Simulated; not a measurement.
# Amorphous Ga2O3: valence band and core levels, part 3 of 7

Aim: make a small model of amorphous Ga2O3 and see how disorder spreads its core levels and valence spectrum.

DFT, PBE, plane-wave PAW, default files, scalar-relativistic.

So far. Step 3 (Dynamics at 3000 K): Beyond half the shortest lattice vector, 3.9 Å, g(r) counts periodic images.

**4. Dynamics at 1650 K**

A short run with the thermostat set to 1650 K, starting from rest and too brief to equilibrate, lets it settle further; the cutoff and mesh are cut down, since only a plausible structure is wanted.

File input.yaml:

```yaml
crystal:
  lattice:
    - [7.7740536044, 0.0, 0.0]
    - [0.0, 7.7740536044, 0.0]
    - [0.0, 0.0, 7.7740536044]
  atoms:
    - { symbol: Ga, position: [0.6012089805, 0.898583556, 0.7092958071] }
    - { symbol: Ga, position: [0.26579294, 0.2177230877, 0.7200577436] }
    - { symbol: Ga, position: [-0.028950414, 0.717775468, 0.9756549252] }
    - { symbol: Ga, position: [0.5744304003, 0.298274578, 0.2176909687] }
    - { symbol: Ga, position: [0.2363031818, 0.5474737517, 0.5172384514] }
    - { symbol: Ga, position: [0.6020652354, 0.8540820181, 0.1468147518] }
    - { symbol: Ga, position: [0.3635497271, 0.6153311452, 0.0664504131] }
    - { symbol: Ga, position: [0.7402731474, 0.6165009524, 0.3910045905] }
    - { symbol: Ga, position: [0.5977653247, 0.3309944137, 0.6597232413] }
    - { symbol: Ga, position: [0.8719825059, 0.1873984627, 0.9441541195] }
    - { symbol: Ga, position: [0.1289603294, 0.8976357496, 0.6234437866] }
    - { symbol: Ga, position: [0.6785216771, 0.5258399683, 0.9046929607] }
    - { symbol: Ga, position: [0.9245192253, 0.239600211, 0.5507017365] }
    - { symbol: Ga, position: [0.0967490417, -0.0819682381, 0.25827953] }
    - { symbol: Ga, position: [1.0418751567, 0.3611735235, 0.2397176402] }
    - { symbol: Ga, position: [0.3120150913, 1.0866247817, 0.0214088602] }
    - { symbol: O, position: [0.0914760675, 0.3806315184, 0.5694730827] }
    - { symbol: O, position: [0.3142207864, 0.8358626711, 0.1191891223] }
    - { symbol: O, position: [0.5220411822, 0.4011997744, 0.4259651844] }
    - { symbol: O, position: [0.7908158598, 0.4463485308, 0.7023328328] }
    - { symbol: O, position: [0.7905228613, 0.7646759365, 0.7846554184] }
    - { symbol: O, position: [0.640667094, 0.8406622426, 0.4356901182] }
    - { symbol: O, position: [1.0069799911, 0.4750209618, -0.0022235377] }
    - { symbol: O, position: [0.7670397979, 0.168870785, 0.1523384232] }
    - { symbol: O, position: [0.6429095744, 0.5940758929, 0.1739056025] }
    - { symbol: O, position: [0.5745639519, 0.1069715221, 0.7031153099] }
    - { symbol: O, position: [0.4587925354, 0.7021991774, -0.1093471077] }
    - { symbol: O, position: [0.8953581911, 0.0709634867, 0.7365373867] }
    - { symbol: O, position: [0.2378659558, 0.4905885517, 0.2724736831] }
    - { symbol: O, position: [0.5332270942, 0.3261933313, -0.0363060216] }
    - { symbol: O, position: [-0.0083259665, 1.0236744208, 0.439803614] }
    - { symbol: O, position: [0.2393768753, 0.0786346912, 0.5315622999] }
    - { symbol: O, position: [0.1159824072, 0.8614473601, 0.855647327] }
    - { symbol: O, position: [0.486557398, 0.7351062136, 0.5011034257] }
    - { symbol: O, position: [0.3843197235, 0.4523384847, 0.7109784567] }
    - { symbol: O, position: [0.1068878547, 0.1670097146, 0.143146924] }
    - { symbol: O, position: [0.9062833385, 0.8069417916, 0.164224492] }
    - { symbol: O, position: [0.101612929, 0.7270121784, 0.4436177499] }
    - { symbol: O, position: [0.8527937608, 0.4228751555, 0.3443596267] }
    - { symbol: O, position: [0.4587042049, 0.1032547952, 0.1970000895] }
kpoints:
  mp_grid: { grid: [1, 1, 1] }
scf:
  occupations: { method: fermi_dirac, width: 0.1 }
  n_extra_bands: 26
hamiltonian:
  xc: pbe
  pseudopotentials: { kind: paw }
output:
  forces: true
basis:
  ecutwfc: 320
md:
  timestep: 1.5
  n_steps: 120
  ensemble: nvt_langevin
  temperature: 1650
  seed: 2
```

Command:

```
$ dft run input.yaml --threads 8 --pin off --max-ram 40960MiB --backend cuda --events-out ev --progress --plain --runs-dir out
```

Numbers of over 12 decimals in the logs are rounded to 6 here.

The program printed:

```text
[...]
Crystal: 40 atoms, lattice volume = 469.832 Å³
Basis set: ecut = 320 eV, 6043 PW (Γ), exchange–correlation on 96×96×96 points (8 copies of the dense FFT grid, shifted against one another)
Bands: 202, of which v1, the nominal top of the filled ones, is band 176 counted from 1 (175 counted from 0)
Symmetry: 1 space group operations
k-points: 1
[...]
SCF iter   1: F=—  HF=-74122.371847 eV  |F-HF|=—  |Δ(HF+E_count)|=         —  Δρ=1.50e-2  dr2=6.32e-1  ethr=1.77e-3  ⟨swp⟩=5.0  Hψ=674  notcnv=0  defer=8
[...]
SCF iter   2: F=—  HF=-74122.504846 eV  |F-HF|=—  |Δ(HF+E_count)|=   1.33e-1  Δρ=1.36e-2  dr2=8.65e-1  ethr=1.79e-4  ⟨swp⟩=2.0  Hψ=423  notcnv=0  defer=14
[...]
SCF iter  15: F=-74122.328862 eV  HF=-74122.328862 eV  |F-HF|=1.06e-8  |Δ(HF+E_count)|=  9.75e-10  Δρ=2.07e-6  dr2=1.70e-8  ethr=1.14e-11  ⟨swp⟩=4.0  Hψ=613  notcnv=0
SCF 1 converged in 15 iterations: F = -74122.328862 eV  dr2 = 1.70e-8
[...]
md step     0: t =     0.00 fs  T =     0.0 K  F+E_penalty+E_count = -74122.32886167 eV  E_kin = 0.000000 eV  (15 SCF iters)
[...]
SCF 2 converged in 10 iterations: F = -74122.470403 eV  dr2 = 2.03e-8
md step     1: t =     1.50 fs  T =    81.3 K  F+E_penalty+E_count = -74122.47040289 eV  E_kin = 0.420595 eV  (10 SCF iters)
[...]
SCF 3 converged in 9 iterations: F = -74122.879942 eV  dr2 = 2.27e-8
md step     2: t =     3.00 fs  T =   215.3 K  F+E_penalty+E_count = -74122.87994206 eV  E_kin = 1.113187 eV  (9 SCF iters)
[... from here on, the SCF cycles and remarks between the steps are left out ...]
md step     4: t =     6.00 fs  T =   533.5 K  F+E_penalty+E_count = -74124.28540406 eV  E_kin = 2.758528 eV  (13 SCF iters)
md step     7: t =    10.50 fs  T =  1143.6 K  F+E_penalty+E_count = -74126.65482026 eV  E_kin = 5.912905 eV  (9 SCF iters)
md step    10: t =    15.00 fs  T =  1581.3 K  F+E_penalty+E_count = -74128.30593758 eV  E_kin = 8.176024 eV  (10 SCF iters)
md step    13: t =    19.50 fs  T =  1612.5 K  F+E_penalty+E_count = -74128.83063900 eV  E_kin = 8.337070 eV  (8 SCF iters)
md step    16: t =    24.00 fs  T =  1496.8 K  F+E_penalty+E_count = -74128.35812212 eV  E_kin = 7.739081 eV  (7 SCF iters)
md step    19: t =    28.50 fs  T =  1342.0 K  F+E_penalty+E_count = -74127.66080443 eV  E_kin = 6.938431 eV  (8 SCF iters)
md step    22: t =    33.00 fs  T =  1348.9 K  F+E_penalty+E_count = -74127.58919764 eV  E_kin = 6.974277 eV  (7 SCF iters)
md step    25: t =    37.50 fs  T =  1467.4 K  F+E_penalty+E_count = -74128.14097069 eV  E_kin = 7.587105 eV  (8 SCF iters)
md step    27: t =    40.50 fs  T =  1690.2 K  F+E_penalty+E_count = -74128.60997538 eV  E_kin = 8.739218 eV  (8 SCF iters)
md step    28: t =    42.00 fs  T =  1779.4 K  F+E_penalty+E_count = -74128.81821367 eV  E_kin = 9.200195 eV  (8 SCF iters)
md step    29: t =    43.50 fs  T =  1788.7 K  F+E_penalty+E_count = -74129.00632941 eV  E_kin = 9.248278 eV  (8 SCF iters)
md step    30: t =    45.00 fs  T =  1716.2 K  F+E_penalty+E_count = -74129.15449571 eV  E_kin = 8.873635 eV  (11 SCF iters)
md step    31: t =    46.50 fs  T =  1852.4 K  F+E_penalty+E_count = -74129.27022179 eV  E_kin = 9.577454 eV  (7 SCF iters)
md step    32: t =    48.00 fs  T =  1842.3 K  F+E_penalty+E_count = -74129.34439364 eV  E_kin = 9.525556 eV  (7 SCF iters)
md step    33: t =    49.50 fs  T =  1861.0 K  F+E_penalty+E_count = -74129.35380502 eV  E_kin = 9.621940 eV  (8 SCF iters)
md step    34: t =    51.00 fs  T =  1819.3 K  F+E_penalty+E_count = -74129.28543375 eV  E_kin = 9.406427 eV  (8 SCF iters)
md step    35: t =    52.50 fs  T =  1742.6 K  F+E_penalty+E_count = -74129.12554297 eV  E_kin = 9.009918 eV  (8 SCF iters)
md step    36: t =    54.00 fs  T =  1769.5 K  F+E_penalty+E_count = -74128.91526714 eV  E_kin = 9.148919 eV  (8 SCF iters)
md step    37: t =    55.50 fs  T =  1833.4 K  F+E_penalty+E_count = -74128.68473911 eV  E_kin = 9.479617 eV  (8 SCF iters)
md step    38: t =    57.00 fs  T =  1763.0 K  F+E_penalty+E_count = -74128.44681641 eV  E_kin = 9.115425 eV  (8 SCF iters)
md step    39: t =    58.50 fs  T =  1661.3 K  F+E_penalty+E_count = -74128.22708874 eV  E_kin = 8.589641 eV  (8 SCF iters)
md step    40: t =    60.00 fs  T =  1583.8 K  F+E_penalty+E_count = -74128.06118923 eV  E_kin = 8.188712 eV  (10 SCF iters)
md step    41: t =    61.50 fs  T =  1494.8 K  F+E_penalty+E_count = -74127.98508144 eV  E_kin = 7.728808 eV  (8 SCF iters)
md step    42: t =    63.00 fs  T =  1400.3 K  F+E_penalty+E_count = -74127.95187389 eV  E_kin = 7.240187 eV  (8 SCF iters)
md step    43: t =    64.50 fs  T =  1404.1 K  F+E_penalty+E_count = -74127.96665451 eV  E_kin = 7.259586 eV  (8 SCF iters)
md step    44: t =    66.00 fs  T =  1415.7 K  F+E_penalty+E_count = -74128.07757578 eV  E_kin = 7.319696 eV  (8 SCF iters)
md step    45: t =    67.50 fs  T =  1396.4 K  F+E_penalty+E_count = -74128.30083883 eV  E_kin = 7.220001 eV  (8 SCF iters)
md step    46: t =    69.00 fs  T =  1443.0 K  F+E_penalty+E_count = -74128.61655487 eV  E_kin = 7.460827 eV  (8 SCF iters)
md step    47: t =    70.50 fs  T =  1504.1 K  F+E_penalty+E_count = -74129.00005589 eV  E_kin = 7.776576 eV  (8 SCF iters)
md step    48: t =    72.00 fs  T =  1607.3 K  F+E_penalty+E_count = -74129.45005418 eV  E_kin = 8.310231 eV  (8 SCF iters)
md step    49: t =    73.50 fs  T =  1698.0 K  F+E_penalty+E_count = -74129.92949680 eV  E_kin = 8.779437 eV  (7 SCF iters)
md step    50: t =    75.00 fs  T =  1790.4 K  F+E_penalty+E_count = -74130.39304255 eV  E_kin = 9.257186 eV  (10 SCF iters)
[...]
SCF iter   1: F=—  HF=-74130.809628 eV  |F-HF|=—  |Δ(HF+E_count)|=         —  Δρ=7.52e-4  dr2=6.89e-4  ethr=2.10e-6  ⟨swp⟩=4.0  Hψ=556  notcnv=0  defer=10
[...]
SCF iter   7: F=-74130.810595 eV  HF=-74130.810595 eV  |F-HF|=4.85e-9  |Δ(HF+E_count)|=   3.91e-8  Δρ=2.69e-6  dr2=3.22e-8  ethr=1.14e-11  ⟨swp⟩=2.0  Hψ=729  notcnv=0
SCF 52 converged in 7 iterations: F = -74130.810595 eV  dr2 = 3.22e-8
md step    51: t =    76.50 fs  T =  1844.8 K  F+E_penalty+E_count = -74130.81059502 eV  E_kin = 9.538205 eV  (7 SCF iters)
[...]
SCF iter   1: F=—  HF=-74131.174565 eV  |F-HF|=—  |Δ(HF+E_count)|=         —  Δρ=7.43e-4  dr2=7.64e-4  ethr=1.96e-6  ⟨swp⟩=4.0  Hψ=564  notcnv=0  defer=10
[...]
SCF iter   2: F=—  HF=-74131.173823 eV  |F-HF|=—  |Δ(HF+E_count)|=
```

Wall time 21 s (1 × NVIDIA GB200 with 8 threads of Arm Neoverse V2, shared host); peak memory 1 GiB.

The trajectory, sampled:

```csv
time (fs),T (K),potential (meV/atom)
0.0,0,0.0
12.0,1315,-124.7
24.0,1497,-150.7
36.0,1443,-139.6
48.0,1842,-175.4
60.0,1584,-143.3
72.0,1607,-178.0
84.0,1998,-235.2
96.0,1676,-240.8
108.0,1433,-230.9
120.0,1516,-213.7
132.0,1445,-201.4
144.0,1478,-218.9
156.0,1625,-215.6
168.0,1694,-234.4
180.0,1829,-266.5
```

Mean square displacement at the end: Ga 0.51 Å², O 0.59 Å².

Positions (Å) and forces (eV/Å) at 180.0 fs:

```xyz
40
Lattice="7.774 0.000 0.000 0.000 7.774 0.000 0.000 0.000 7.774" Properties=species:S:1:pos:R:3:forces:R:3 pbc="T T T"
Ga    4.169    7.278    5.538   -1.593   -2.245    0.483
Ga    1.836    2.446    6.145    1.011   -1.384    1.434
Ga   -0.285    5.332    7.374    0.405    0.619   -1.402
Ga    4.059    1.834    1.002    0.608    2.492   -0.406
Ga    1.915    4.219    4.005    0.967   -0.484    0.841
Ga    5.101    6.862    1.527    3.781    1.172    0.495
Ga    2.883    5.010    1.190    0.151   -1.731   -1.958
Ga    5.561    4.100    2.601    1.708   -1.960    3.087
Ga    4.528    2.179    4.553   -2.474    0.386   -0.660
Ga    6.671    1.852    7.013   -1.976   -1.833    0.964
Ga    0.178    7.152    5.186    0.921   -0.412   -0.376
Ga    4.853    4.428    6.242   -2.184   -0.104    0.405
Ga    7.259    1.897    3.825    1.043   -0.586    2.235
Ga    0.441   -1.232    2.483    0.807   -3.397   -1.972
Ga    8.353    3.007    1.147    2.755   -1.699   -0.037
Ga    2.239    7.560   -0.159   -0.264   -0.102   -1.292
O     1.095    2.664    4.488    0.665    0.773    0.143
O     1.848    6.512    1.311   -0.941   -1.265    1.003
O     4.348    2.569    2.740    0.076   -0.023   -0.331
O     5.907    3.321    4.567    1.297    0.952    0.259
O     6.157    5.635    6.128    0.549    1.179    0.089
O     5.544    6.451    3.623   -0.743    0.034   -1.497
O     7.658    3.403   -0.504   -0.152    2.708   -0.597
O     5.802    1.187    0.745    1.904    0.553   -0.849
O     4.675    5.129    1.499   -1.144   -1.257   -0.915
O     4.850    1.132    5.994    0.770    0.282   -0.042
O     3.644    6.213   -0.620    0.986    0.338   -1.102
O     7.502    1.127    5.602   -1.172   -1.121   -0.289
O     1.975    3.714    2.249    0.751    1.027   -2.182
O     3.495    3.350   -0.185    0.236   -0.786    1.776
O     0.008    7.956    3.255   -1.317    3.564    2.624
O     2.285    0.593    5.819    1.652   -0.730   -0.336
O     1.133    6.211    6.467   -1.368   -0.148    2.191
O     4.139    5.922    4.006    0.559    1.553    1.436
O     3.348    3.721    5.284   -1.246   -0.685   -1.810
O     1.206    1.519    0.112    0.544   -0.221    0.742
O     6.926    6.068    1.179   -0.142    0.202    0.829
O     0.841    5.634    4.130   -0.969    1.422   -1.951
O     7.294    3.094    2.529   -2.990    2.084   -1.214
O     3.742    0.133    1.353   -3.471    0.835    0.182
```

The pair distribution g(r) has structure finer than the step of the table below, so its rows give means over 0.2 Å, whole bins alone (the curve runs from 0.0340 to 5.41 Å). Peaks (Å: height): O–O 1.53: 0.815, 2.62: 2.30, 3.23: 1.71, 3.50: 1.34, 4.93: 1.37, 5.20: 1.24; O–Ga 1.87: 6.03, 4.39: 1.56; Ga–Ga 2.89: 2.44, 3.23: 2.42, 3.57: 1.35, 3.78: 1.73, 4.25: 1.10, 5.20: 1.63, 5.34: 1.17.

From the last frames. Pair distribution g(r) against r; means over each step:

| r (Å) | O–O | O–Ga | Ga–Ga |
| --- | --- | --- | --- |
| 1.2 | 0 | 0 | 0 |
| 1.4 | 0.0764 | 0 | 0 |
| 1.6 | 0.201 | 0.409 | 0 |
| 1.8 | 0 | 4.05 | 0 |
| 2.0 | 0 | 3.22 | 0 |
| 2.2 | 0.0184 | 1.25 | 0 |
| 2.4 | 0.854 | 0.488 | 0.00354 |
| 2.6 | 1.96 | 0.424 | 0.386 |
| 2.8 | 2.00 | 0.427 | 1.25 |
| 3.0 | 1.41 | 0.547 | 2.21 |
| 3.2 | 1.45 | 0.566 | 2.11 |
| 3.4 | 0.848 | 0.746 | 1.49 |
| 3.6 | 1.08 | 0.856 | 1.15 |
| 3.8 | 0.832 | 0.968 | 1.19 |
| 4.0 | 0.730 | 1.14 | 0.724 |
| 4.2 | 0.483 | 1.33 | 0.929 |
| 4.4 | 0.754 | 1.42 | 0.661 |
| 4.6 | 1.08 | 1.41 | 0.368 |
| 4.8 | 1.12 | 1.14 | 0.495 |
| 5.0 | 1.15 | 1.02 | 1.08 |
| 5.2 | 1.18 | 0.846 | 1.32 |

Beyond half the shortest lattice vector, 3.9 Å, g(r) counts periodic images.

This step gave:

| Item | Value |
| --- | --- |
| free energy | -74132.9901 eV |
| Fermi energy | 8.988 eV |
| gap by band count | 2.359 eV |

[end of part 3 of 7]

[Logs are printed without paths, hosts, clocks, repeated set-up lines and the standing remarks that a program may print on its own settings, such as how far it seeks lower states.]

[Hosts, paths, dates, database ids (printed as entryN), source tags and the programs' standing remarks are cut or masked in the printed files.]

[Maps of the electrostatic potential energy from the program leave out the sawtooth potential of an applied field or a dipole correction, so their vacuum need not be flat; work functions include it.]
